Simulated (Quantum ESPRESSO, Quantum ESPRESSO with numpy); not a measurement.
```xyz
3
Lattice="3.170 0.000 0.000 -1.585 2.745 0.000 0.000 0.000 5.156" Properties=species:S:1:pos:R:3 pbc="T T T" subject="Carriers in CdH2 (invented, CdI2 type)" method="DFT PBE, scalar-relativistic, plane waves, SG15 norm-conserving pseudopotentials" program="Quantum ESPRESSO 7.5 and Quantum ESPRESSO with numpy post-processing" settings_of_one_run="cutoff 60 Ry, 9×9×4 k-mesh, fixed occupations, SCF threshold 1.00e-11 Ry" cost="8 runs, 2.9 min in all on 4 MPI ranks of Arm Neoverse V1, shared host (the runs of this entry)" notes="The structure was built from a prototype and need not be the compound’s stable phase. Semilocal functionals usually give gaps that are too small, and light masses that are too light along with them. Spin–orbit coupling is left out, which can shift and split bands of the heavier elements. The structure was built on a prototype and is not known to exist; its stability against other structures was not tested." gap="1.601 eV, indirect" valence_band_maximum="Γ–K at 0.71" conduction_band_minimum="K" electron_masses_m="0.224, 0.224, 2.37" electron_valleys="2" hole_masses_m="0.353, 0.651, 2.18" hole_valleys="6" seebeck_coefficient_at_300_k_n_type_1e19_cm_minus3_x_y_z="-271, -271, -264 µV/K" seebeck_coefficient_at_300_k_p_type_1e19_cm_minus3_x_y_z="431, 431, 424 µV/K"
Cd    0.000    0.000    0.000
H     0.000    1.830    1.019
H     1.585    0.915    4.137
```

[Launcher and loader lines and one remark on files are left out of these logs.]

[Logs are printed without paths, hosts, clocks, repeated set-up lines and the standing remarks that a program may print on its own settings, such as how far it seeks lower states.]

[Hosts, paths, dates, database ids (printed as entryN), source tags and the programs' standing remarks are cut or masked in the printed files.]
